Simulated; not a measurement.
**Simulated STM of MoGe2N4, 3 layers, AA'**

Aim: Tersoff-Hamann images and vacuum spectra of MoGe2N4, 3 layers, AA'.

Calculated with an electronic-structure code; plane-wave DFT, PBE-D3(BJ), built-in PAW, in the first sound run; inputs show where later runs differ.

**1. Starting point**

The cell holds 21 atoms: 12 N, 6 Ge and 3 Mo. Cell: a = 3.020 Å, b = 3.020 Å, c = 86.427 Å, α = 90.0°, β = 90.0°, γ = 120.0°. Vacuum lies along c.

Structure file:

```cif
data_structure
_symmetry_space_group_name_H-M 'P 1'
_symmetry_Int_Tables_number 1
_cell_length_a 3.0200
_cell_length_b 3.0200
_cell_length_c 86.4273
_cell_angle_alpha 90.000
_cell_angle_beta 90.000
_cell_angle_gamma 120.000
_cell_volume 682.65
loop_
_atom_site_label
_atom_site_type_symbol
_atom_site_fract_x
_atom_site_fract_y
_atom_site_fract_z
_atom_site_occupancy
N1 N 0.00000 0.00000 0.33959 1
Ge2 Ge 0.33333 0.66667 0.34639 1
N3 N 0.33333 0.66667 0.36768 1
Mo4 Mo 0.00000 0.00000 0.38072 1
N5 N 0.33333 0.66667 0.39376 1
Ge6 Ge 0.33333 0.66667 0.41505 1
N7 N 0.00000 0.00000 0.42185 1
N8 N 0.33333 0.66667 0.45887 1
Ge9 Ge 0.00000 0.00000 0.46567 1
N10 N 0.00000 0.00000 0.48696 1
Mo11 Mo 0.33333 0.66667 0.50000 1
N12 N 0.00000 0.00000 0.51304 1
Ge13 Ge 0.00000 0.00000 0.53433 1
N14 N 0.33333 0.66667 0.54113 1
N15 N 0.00000 0.00000 0.57815 1
Ge16 Ge 0.33333 0.66667 0.58495 1
N17 N 0.33333 0.66667 0.60624 1
Mo18 Mo 0.00000 0.00000 0.61928 1
N19 N 0.33333 0.66667 0.63232 1
Ge20 Ge 0.33333 0.66667 0.65361 1
N21 N 0.00000 0.00000 0.66041 1
```

**2. Relaxation**

The starting cell is a guess, so the in-plane lattice and the atoms are relaxed first, with the slab cut off from its images along the normal.

input.yaml

```yaml
crystal:
  lattice:
    - [3.02, 0.0, 0.0]
    - [-1.51, 2.6153967194, 0.0]
    - [0.0, 0.0, 86.4272900365]
  atoms:
    - { symbol: "N", position: [0.0, 0.0, 0.3395918117] }
    - { symbol: Ge, position: [0.3333333333, 0.6666666667, 0.3463924891] }
    - { symbol: "N", position: [0.3333333333, 0.6666666667, 0.367682061] }
    - { symbol: Mo, position: [0.0, 0.0, 0.380719427] }
    - { symbol: "N", position: [0.3333333333, 0.6666666667, 0.393756793] }
    - { symbol: Ge, position: [0.3333333333, 0.6666666667, 0.4150463649] }
    - { symbol: "N", position: [0.0, 0.0, 0.4218470423] }
    - { symbol: "N", position: [0.3333333333, 0.6666666667, 0.4588723846] }
    - { symbol: Ge, position: [0.0, 0.0, 0.4656730622] }
    - { symbol: "N", position: [0.0, 0.0, 0.486962634] }
    - { symbol: Mo, position: [0.3333333333, 0.6666666667, 0.5] }
    - { symbol: "N", position: [0.0, 0.0, 0.513037366] }
    - { symbol: Ge, position: [0.0, 0.0, 0.5343269378] }
    - { symbol: "N", position: [0.3333333333, 0.6666666667, 0.5411276154] }
    - { symbol: "N", position: [0.0, 0.0, 0.5781529577] }
    - { symbol: Ge, position: [0.3333333333, 0.6666666667, 0.5849536351] }
    - { symbol: "N", position: [0.3333333333, 0.6666666667, 0.606243207] }
    - { symbol: Mo, position: [0.0, 0.0, 0.619280573] }
    - { symbol: "N", position: [0.3333333333, 0.6666666667, 0.632317939] }
    - { symbol: Ge, position: [0.3333333333, 0.6666666667, 0.6536075109] }
    - { symbol: "N", position: [0.0, 0.0, 0.6604081883] }
  periodic: [true, true, false]
kpoints:
  mp_grid: { grid: [11, 11, 1] }
hamiltonian:
  xc: pbe
  dispersion: d3bj
scf:
  occupations: { method: fermi_dirac, width: 0.05 }
  convergence: { dr2_threshold: 1.0e-09 }
relax:
  f_tol: 0.015
  max_steps: 90
  cell: {}
output:
  write_potential: true
  write_density: true
  volumetric_format: npy
```

Command:

```
dft run input.yaml --threads 4 --pin off --max-ram 6144MiB --backend cpu --events-out ev --progress --plain --runs-dir out
```

Numbers of over 12 decimals in the logs are rounded to 6 here.

What it wrote:

```text
Warning: relax.cell: scf.convergence.dr2_threshold = 1e-9 eV is looser than the 1.47539420491e-10 eV advised for a relaxation that steers and ends on the stress (1e-10 eV for each atom of the cell: 21, times the square of relax.cell.stress_2d_tol = 0.05 N/m over 37.7 Å (the atoms' height at the walk's start and 5 Å past either face), 1.325e-2 GPa, over a crystal's default 0.05). What an SCF threshold leaves in a stress goes as its square root, and in the free energy as the threshold itself, and one threshold admits the most on a small cell: [figures from the program's tests cut] Set scf.convergence.dr2_threshold to 1.47539420491e-10 eV or tighter. [rest of the remark cut]
Engine: dft, aarch64-unknown-linux-gnu
Pseudopotentials: kind: paw
Pseudopotential: N, paw, valence charge 5, recommended cutoff 420 eV (normal), N.paw
Pseudopotential: Ge, paw, valence charge 14, recommended cutoff 420 eV (normal), Ge.paw
Pseudopotential: Mo, paw, valence charge 14, recommended cutoff 420 eV (normal), Mo.paw
Functional definition: PBE
  parameter kappa = 0.804
  parameter beta = 0.066725
  exchange = pbe_x(kappa = kappa, mu = beta*pi^2/3)
  correlation = pbe_c(beta = beta)
Crystal: 21 atoms, lattice volume = 682.646 Å³
Basis set: ecut = 420 eV, 13093 PW (Γ), exchange–correlation on 48×48×1200 points (8 copies of the dense FFT grid, shifted against one another)
Bands: 114, of which v1, the nominal top of the filled ones, is band 93 counted from 1 (92 counted from 0)
Symmetry: 12 space group operations
Space group: P-6m2 (ITA 187), of the structure as read, at distance tolerance 8.8e-5 Å
k-points: 16 of 121 (time reversal used)
Non-local potential: N, projectors of the file, l = 0: 2, l = 1: 2, l = 2: 1
Non-local potential: Ge, projectors of the file, l = 0: 2, l = 1: 2, l = 2: 3, l = 3: 1
Non-local potential: Mo, projectors of the file, l = 0: 3, l = 1: 2, l = 2: 2, l = 3: 1
PAW form: soft (Blöchl's): semilocal exchange-correlation on the pseudo side does not see the compensation charge
PAW one-centre angular grid: N, 110 points (default); XC on 64 Gauss nodes
PAW one-centre angular grid: Ge, 590 points (default); XC on 64 Gauss nodes
PAW one-centre angular grid: Mo, 590 points (default); XC on 64 Gauss nodes
Initial density: superposition of atomic densities (neutral atoms: chi_scale 0, normalization atom), corrected by the library's trained network
Initial wavefunctions: pseudopotential atomic-orbital guess
Functional: x = pbe(κ = 0.804, μ = 0.219515), c = pbe(β = 0.066725)
SCF iter   1: F=—  HF=-45254.773504 eV  |F-HF|=—  |Δ(HF+E_count)|=         —  Δρ=4.03e-3  dr2=1.26e-1  ethr=1.77e-3  ⟨swp⟩=11.4  Hψ=10997  notcnv=0  defer=49
preconditioner: auto → Resta (q_TF=auto, 2.197 Å⁻¹)  ε∞=2.0  [insulator: Δε(μ)=0.653 eV  Ē_g=17.969 eV  σ=0.050 eV  W_gap=1.00  n_scr=60 (ndim 8)  ℏωp=18.1 eV  f_vac=0.648  D(μ)=0.01/eV (n_scr^D=0)  ε∞_Penn≈2.0  vacuum switching on, ρ_ref=2.3e-2 e/Å³]
SCF iter   2: F=—  HF=-45254.779659 eV  |F-HF|=—  |Δ(HF+E_count)|=   6.15e-3  Δρ=2.78e-3  dr2=7.56e-2  ethr=6.76e-5  ⟨swp⟩=3.9  Hψ=4897  notcnv=0  defer=198
preconditioner: auto → LDOS  [insulator: Δε(μ)=0.530 eV  Ē_g=17.864 eV  σ=0.050 eV  W_gap=0.99  n_scr=60 (ndim 8)  ℏωp=18.1 eV  f_vac=0.648  D(μ)=0.03/eV (n_scr^D=2)  ε∞_Penn≈2.0  β→1.0]
SCF iter   3: F=—  HF=-45254.775402 eV  |F-HF|=—  |Δ(HF+E_count)|=   4.26e-3  Δρ=1.16e-3  dr2=1.94e-2  ethr=4.07e-5  ⟨swp⟩=3.1  Hψ=3074  notcnv=0  defer=198
SCF iter   4: F=—  HF=-45254.776638 eV  |F-HF|=—  |Δ(HF+E_count)|=   1.24e-3  Δρ=8.21e-4  dr2=1.92e-2  ethr=1.04e-5  ⟨swp⟩=3.0  Hψ=3117  notcnv=0  defer=198
SCF iter   5: F=—  HF=-45254.774400 eV  |F-HF|=—  |Δ(HF+E_count)|=   2.24e-3  Δρ=2.61e-4  dr2=8.38e-4  ethr=1.03e-5  ⟨swp⟩=2.7  Hψ=2298  notcnv=0  defer=198
SCF iter   6: F=—  HF=-45254.774366 eV  |F-HF|=—  |Δ(HF+E_count)|=   3.45e-5  Δρ=9.10e-5  dr2=8.97e-5  ethr=4.51e-7  ⟨swp⟩=3.7  Hψ=4029  notcnv=0  defer=198
SCF iter   7: F=—  HF=-45254.774353 eV  |F-HF|=—  |Δ(HF+E_count)|=   1.32e-5  Δρ=5.66e-5  dr2=4.47e-5  ethr=4.82e-8  ⟨swp⟩=3.5  Hψ=3863  notcnv=0  defer=198
SCF iter   8: F=—  HF=-45254.774355 eV  |F-HF|=—  |Δ(HF+E_count)|=   2.57e-6  Δρ=1.65e-5  dr2=6.85e-6  ethr=2.40e-8  ⟨swp⟩=2.9  Hψ=2818  notcnv=0  defer=198
SCF iter   9: F=—  HF=-45254.774530 eV  |F-HF|=—  |Δ(HF+E_count)|=   1.74e-4  Δρ=7.14e-6  dr2=2.66e-6  ethr=3.68e-9  ⟨swp⟩=3.4  Hψ=3712  notcnv=0  defer=198
SCF iter  10: F=—  HF=-45254.774529 eV  |F-HF|=—  |Δ(HF+E_count)|=   2.39e-7  Δρ=4.74e-6  dr2=5.10e-7  ethr=1.43e-9  ⟨swp⟩=3.0  Hψ=2528  notcnv=0  defer=198
SCF iter  11: F=—  HF=-45254.774529 eV  |F-HF|=—  |Δ(HF+E_count)|=   1.29e-7  Δρ=5.43e-6  dr2=3.82e-7  ethr=2.74e-10  ⟨swp⟩=3.3  Hψ=3671  notcnv=0  defer=198
SCF iter  12: F=—  HF=-45254.774529 eV  |F-HF|=—  |Δ(HF+E_count)|=   5.66e-8  Δρ=2.06e-6  dr2=5.22e-8  ethr=2.06e-10  ⟨swp⟩=2.9  Hψ=2829  notcnv=0  defer=198
SCF iter  13: F=—  HF=-45254.774529 eV  |F-HF|=—  |Δ(HF+E_count)|=   4.33e-8  Δρ=1.38e-6  dr2=2.70e-8  ethr=2.81e-11  ⟨swp⟩=3.1  Hψ=3372  notcnv=0  defer=198
SCF iter  14: F=—  HF=-45254.774529 eV  |F-HF|=—  |Δ(HF+E_count)|=   1.37e-8  Δρ=6.86e-7  dr2=5.11e-9  ethr=1.45e-11  ⟨swp⟩=3.1  Hψ=2620  notcnv=0  defer=198
SCF iter  15: F=-45254.774529 eV  HF=-45254.774529 eV  |F-HF|=1.90e-9  |Δ(HF+E_count)|=   4.96e-9  Δρ=4.47e-7  dr2=5.43e-10  ethr=1.00e-12  ⟨swp⟩=9.7  Hψ=14996  notcnv=0
SCF 1 converged in 15 iterations: F = -45254.774529 eV  dr2 = 5.43e-10
  greatest PAW one-centre occupation: 0.999 electrons in one spin orbital (limit 2), on the Ge atom at site 8 (counted from 0), in its partial waves of l = 2
relax step   1: F+E_penalty+E_count = -45254.77452949 eV  Δ(F+E_penalty+E_count) = +0.000e0 eV  max|allowed force component| = 1.470e0 eV/Å  Δτ_max = 0.0000 Å  P = +0.695 N/m  Ω = 682.646 Å³  fix = [c, alpha, beta]  reactions: c +0.000 N/m  (15 SCF iters, accepted)
Crystal: 21 atoms, lattice volume = 666.093 Å³
Basis set: ecut = 420 eV, 12685 PW (Γ), exchange–correlation on 48×48×1200 points (8 copies of the dense FFT grid, shifted against one another)
Initial density: handed on by an earlier stage of this run
Initial wavefunctions: those handed on with the density
iter 1 solved again at ethr=6.91e-4 eV; its pass at ethr=3.10e-3 eV (dr2=1.29e0 eV) is discarded
SCF iter   1: F=—  HF=-45255.864187 eV  |F-HF|=—  |Δ(HF+E_count)|=         —  Δρ=1.83e-2  dr2=1.29e0  ethr=6.91e-4  ⟨swp⟩=4.8  Hψ=11397  notcnv=0  defer=11
[...]
iter 1 solved again at ethr=2.90e-7 eV; its pass at ethr=3.10e-3 eV (dr2=5.39e-4 eV) is discarded
SCF iter   1: F=—  HF=-45255.624727 eV  |F-HF|=—  |Δ(HF+E_count)|=         —  Δρ=2.41e-6  dr2=3.63e-8  ethr=2.90e-7  ⟨swp⟩=7.0  Hψ=20476  notcnv=0
eigensolver tolerance schedule: the retry pair's looser diagonalisation over-reported the residual by 14855.79 of it (diagonalisation noise at an unbounded share of the residual, at the tolerance the schedule requests for it); recorded, not acted on — ethr = c·dr2/N_el stays at c = 1.0e-1
SCF iter   2: F=—  HF=-45255.624857 eV  |F-HF|=—  |Δ(HF+E_count)|=   1.30e-4  Δρ=2.32e-6  dr2=5.94e-8  ethr=1.95e-11  ⟨swp⟩=6.9  Hψ=8442  notcnv=0
SCF iter   3: F=—  HF=-45255.624857 eV  |F-HF|=—  |Δ(HF+E_count)|=   1.45e-8  Δρ=9.99e-7  dr2=5.18e-9  ethr=1.95e-11  ⟨swp⟩=3.2  Hψ=3351  notcnv=0
SCF iter   4: F=—  HF=-45255.624857 eV  |F-HF|=—  |Δ(HF+E_count)|=   1.67e-9  Δρ=7.99e-7  dr2=4.53e-9  ethr=2.79e-12  ⟨swp⟩=3.2  Hψ=3486  notcnv=0
SCF iter   5: F=—  HF=-45255.624857 eV  |F-HF|=—  |Δ(HF+E_count)|=   1.94e-9  Δρ=4.42e-7  dr2=2.01e-9  ethr=2.44e-12  ⟨swp⟩=3.1  Hψ=3490  notcnv=0
SCF iter   6: F=-45255.624857 eV  HF=-45255.624857 eV  |F-HF|=4.10e-9  |Δ(HF+E_count)|=  6.26e-10  Δρ=2.63e-7  dr2=4.45e-10  ethr=1.00e-12  ⟨swp⟩=17.7  Hψ=14906  notcnv=0
SCF 10 converged in 6 iterations: F = -45255.624857 eV  dr2 = 4.45e-10
relax step  10: F+E_penalty+E_count = -45255.62485725 eV  Δ(F+E_penalty+E_count) = +1.589e-4 eV  max|allowed force component| = 9.096e-4 eV/Å  Δτ_max = 0.0000 Å  P = -0.009 N/m  Ω = 672.668 Å³  fix = [c, alpha, beta]  reactions: c -0.000 N/m  stress off target by 9.35e-3 N/m on what of the cell is left free  SCF on the basis re-selected at this cell (its energy is not comparable with the rows above)  (6 SCF iters)
basis re-selected at this cell: Δ(F+E_penalty+E_count) = +1.589e-4 eV, ΔP = -0.002 N/m vs the last step (what re-selecting the basis moved, of the pressure what is left beyond the Pulay correction that the steps carried, after the strain that the cell walked since its last selection, with what the two solves' SCF thresholds leave and, on support functions, any second-order correction that the steps lacked; it is no m [...]
WARN: The output density's exchange-correlation potential varies sharply where the density is thin. Do not read a vacuum level from v_tot or v_xc, or from such a field of the output density. On a cell that repeats whose density bears no net charge and no dipole along the vacuum's axis use v_es (v_loc + v_h of the components); under efield.dipole_correction with no amplitude use v_es + v_field, which holds any externa [...]
SCF converged after 6 iterations
Free energy (F): -45255.624857 eV
Harris-Foulkes:  -45255.624857 eV  (|F-HF|=4.10e-9)
Internal energy: -45255.624856 eV  (E = F + TS)
E sigma→0 (E₀):  -45255.624857 eV
Entropy (-TS):   -0.000001 eV (-0.000 meV/atom)
Fermi energy:    -4.962146 eV
--- Per-component energies (eV) ---
  E_band       = -4322.462865
  E_kinetic    = 3563.841555
  E_local      = -4658811.312927  (includes V_loc(G=0)·N_el)
  E_nonlocal   = 3512.558665
  E_hartree    = 2325989.927600
  E_xc         = -1724.424505
  E_vxc        = -1992.142951  (∫ρ·V_xc dr)
  E_paw        = -23272.167752  (= ΣΔE_a)
  E_vpaw       = -2575.238576  (= ΣTr[D̂ρ^β])
  E_aug_tail   = 0.003117  (compensation charges beyond the density's cutoff)
  E_ewald      = 2305491.642538
  E_disp       = -5.693148  (pairwise vdW)
  E_smearing   = -0.000001  (= −TS)
  E_closure    = 0.000000  (closes the sum)
  Σ components = -45255.624857   (vs F -45255.624857, Δ=0.00e0)
--- Forces (eV/Å), atoms counted from 1 ---
  atom   1  N      0.00000000    -0.00000000    -0.00055445
  atom   2  Ge     0.00000000     0.00000000     0.00064080
  atom   3  N     -0.00000000    -0.00000000     0.00013705
  atom   4  Mo     0.00000000    -0.00000000    -0.00027024
  atom   5  N     -0.00000000    -0.00000000     0.00011596
  atom   6  Ge    -0.00000000     0.00000000     0.00047631
  atom   7  N      0.00000000    -0.00000000    -0.00062373
  atom   8  N      0.00000000     0.00000000     0.00086376
  atom   9  Ge     0.00000000    -0.00000000    -0.00090956
  atom  10  N      0.00000000     0.00000000    -0.00003334
  atom  11  Mo    -0.00000000     0.00000000     0.00000000
  atom  12  N     -0.00000000     0.00000000     0.00003334
  atom  13  Ge     0.00000000    -0.00000000     0.00090956
  atom  14  N      0.00000000     0.00000000    -0.00086376
  atom  15  N      0.00000000    -0.00000000     0.00062373
  atom  16  Ge    -0.00000000     0.00000000    -0.00047631
  atom  17  N      0.00000000    -0.00000000    -0.00011596
  atom  18  Mo     0.00000000    -0.00000000     0.00027024
  atom  19  N     -0.00000000    -0.00000000    -0.00013705
  atom  20  Ge    -0.00000000     0.00000000    -0.00064080
  atom  21  N      0.00000000    -0.00000000     0.00055445
  max |Σ_I F_I| component: 6.66e-16 eV/Å
--- 2D stress c σ (N/m, compression-positive) ---
       -0.009348       0.000000       0.000000
        0.000000      -0.009348       0.000000
        0.000000       0.000000       0.000000
  P = ½ c Tr σ = -0.0093 N/m
--- Band table (eV; the first three rows and the last of 16) ---
  k-point 0: bands = [... 89 lower, -7.0551, -5.8327, -5.6740, -5.5179, -3.4434, -3.4166, -3.3669, -3.3353, ... 17 higher]
  k-point 1: bands = [... 89 lower, -7.0365, -5.7395, -5.6596, -5.5821, -3.6054, -3.5369, -3.4297, -3.3463, ... 17 higher]
  k-point 2: bands = [... 89 lower, -7.2260, -6.0885, -6.0834, -6.0812, -3.6245, -3.5394, -3.4184, -3.2858, ... 17 higher]
  k-point 15: bands = [... 89 lower, -7.4102, -6.3366, -6.3344, -6.3343, -4.3207, -4.3183, -4.3180, -2.4815, ... 17 higher]
  the weakly bound empty levels are not read free of the cell's end (no_gap_told)
--- Relaxed structure (8 steps of the walk, 8 accepted, 2 SCFs on fresh bases) ---
  F+E_penalty+E_count = -45255.62485725 eV   max|allowed force component| = 9.096e-4 eV/Å   (the final SCF, on the basis selected at the relaxed cell)
  cell:  # Å, volume = 672.6678 Å³
    - [2.997848, 0.0, 0.0]
    - [-1.498924, 2.596212, 0.0]
    - [0.0, 0.0, 86.4272900365]
  atoms:
    - { symbol: N, position: [1.0573552615323606e-17, -1.6573624137598755e-17, 0.339039] }
    - { symbol: Ge, position: [0.333333, 0.666667, 0.346414] }
    - { symbol: N, position: [0.333333, 0.666667, 0.368112] }
    - { symbol: Mo, position: [1.0573552615323577e-17, -1.6573624137598764e-17, 0.382156] }
    - { symbol: N, position: [0.333333, 0.666667, 0.396196] }
    - { symbol: Ge, position: [0.333333, 0.666667, 0.417878] }
    - { symbol: N, position: [1.0573552615323613e-17, -1.6573624137598743e-17, 0.425147] }
    - { symbol: N, position: [0.333333, 0.666667, 0.457012] }
    - { symbol: Ge, position: [1.0573552615324284e-17, -1.6573624137598447e-17, 0.464281] }
    - { symbol: N, position: [1.0573552615324226e-17, -1.6573624137598447e-17, 0.485961] }
    - { symbol: Mo, position: [0.333333, 0.666667, 0.5] }
    - { symbol: N, position: [1.0573552615324241e-17, -1.657362413759846e-17, 0.514039] }
    - { symbol: Ge, position: [1.0573552615324303e-17, -1.6573624137598447e-17, 0.535719] }
    - { symbol: N, position: [0.333333, 0.666667, 0.542988] }
    - { symbol: N, position: [1.0573552615323625e-17, -1.6573624137598743e-17, 0.574853] }
    - { symbol: Ge, position: [0.333333, 0.666667, 0.582122] }
    - { symbol: N, position: [0.333333, 0.666667, 0.603804] }
    - { symbol: Mo, position: [1.0573552615323586e-17, -1.6573624137598758e-17, 0.617844] }
    - { symbol: N, position: [0.333333, 0.666667, 0.631888] }
    - { symbol: Ge, position: [0.333333, 0.666667, 0.653586] }
    - { symbol: N, position: [1.0573552615323599e-17, -1.6573624137598764e-17, 0.660961] }
```

The job ended after 8.9 min (4 threads of Arm Neoverse V2, shared host; peak memory 2.4 GiB; 34 min of CPU time).

Relaxation path:

```
step  energy less that of the first step (eV)  largest force component (eV/Å)  volume (Å³)
   1                                   0.0000                          1.4699       682.65
   2                                  -0.8024                          0.6924       666.09
   3                                  -0.8492                          0.2859       670.71
   4                                  -0.8579                          0.1243       671.79
   5                                  -0.8594                          0.0140       672.90
   6                                  -0.8598                          0.0063       672.83
   7                                  -0.8598                          0.0029       672.82
  8*                                  -0.8503                          0.0032       672.82
   9                                  -0.8505                          0.0009       672.67
 10*                                  -0.8503                          0.0009       672.67
```

Relaxation steps marked * repeat the geometry before them on a plane-wave basis chosen anew for their cell, so energy and pressure can jump there.

Forces are held to the 12 operations that the run works with; a distortion that breaks them can't arise in this run.

```
cell as run  before  after  change
      a (Å)   3.020  2.998  -0.7 %
      b (Å)   3.020  2.998  -0.7 %
```

The atoms that moved most (Å, along periodic axes as changes of fractional coordinates times the final cell, across vacuum about the mean position):

```csv
atom,dx,dy,dz,length
N7,0.000,0.000,0.285,0.285
N15,0.000,0.000,-0.285,0.285
Ge16,0.000,0.000,-0.245,0.245
Ge6,0.000,0.000,0.245,0.245
N5,0.000,0.000,0.211,0.211
N17,0.000,0.000,-0.211,0.211
N8,0.000,0.000,-0.161,0.161
N14,0.000,0.000,0.161,0.161
```

Final coordinates:

```cif
data_structure
_symmetry_space_group_name_H-M 'P 1'
_symmetry_Int_Tables_number 1
_cell_length_a 2.9978
_cell_length_b 2.9978
_cell_length_c 86.4273
_cell_angle_alpha 90.000
_cell_angle_beta 90.000
_cell_angle_gamma 120.000
_cell_volume 672.67
loop_
_atom_site_label
_atom_site_type_symbol
_atom_site_fract_x
_atom_site_fract_y
_atom_site_fract_z
_atom_site_occupancy
N1 N 0.00000 0.00000 0.33904 1
Ge2 Ge 0.33333 0.66667 0.34641 1
N3 N 0.33333 0.66667 0.36811 1
Mo4 Mo 0.00000 0.00000 0.38216 1
N5 N 0.33333 0.66667 0.39620 1
Ge6 Ge 0.33333 0.66667 0.41788 1
N7 N 0.00000 0.00000 0.42515 1
N8 N 0.33333 0.66667 0.45701 1
Ge9 Ge 0.00000 0.00000 0.46428 1
N10 N 0.00000 0.00000 0.48596 1
Mo11 Mo 0.33333 0.66667 0.50000 1
N12 N 0.00000 0.00000 0.51404 1
Ge13 Ge 0.00000 0.00000 0.53572 1
N14 N 0.33333 0.66667 0.54299 1
N15 N 0.00000 0.00000 0.57485 1
Ge16 Ge 0.33333 0.66667 0.58212 1
N17 N 0.33333 0.66667 0.60380 1
Mo18 Mo 0.00000 0.00000 0.61784 1
N19 N 0.33333 0.66667 0.63189 1
Ge20 Ge 0.33333 0.66667 0.65359 1
N21 N 0.00000 0.00000 0.66096 1
```

The lattice constant a goes from 3.020 to 2.998 Å.

(Continued in part 2 of 3.)

[Logs are printed without paths, hosts, clocks, repeated set-up lines and the standing remarks that a program may print on its own settings, such as how far it seeks lower states.]

[Hosts, paths, dates, database ids (printed as entryN), source tags and the programs' standing remarks are cut or masked in the printed files.]
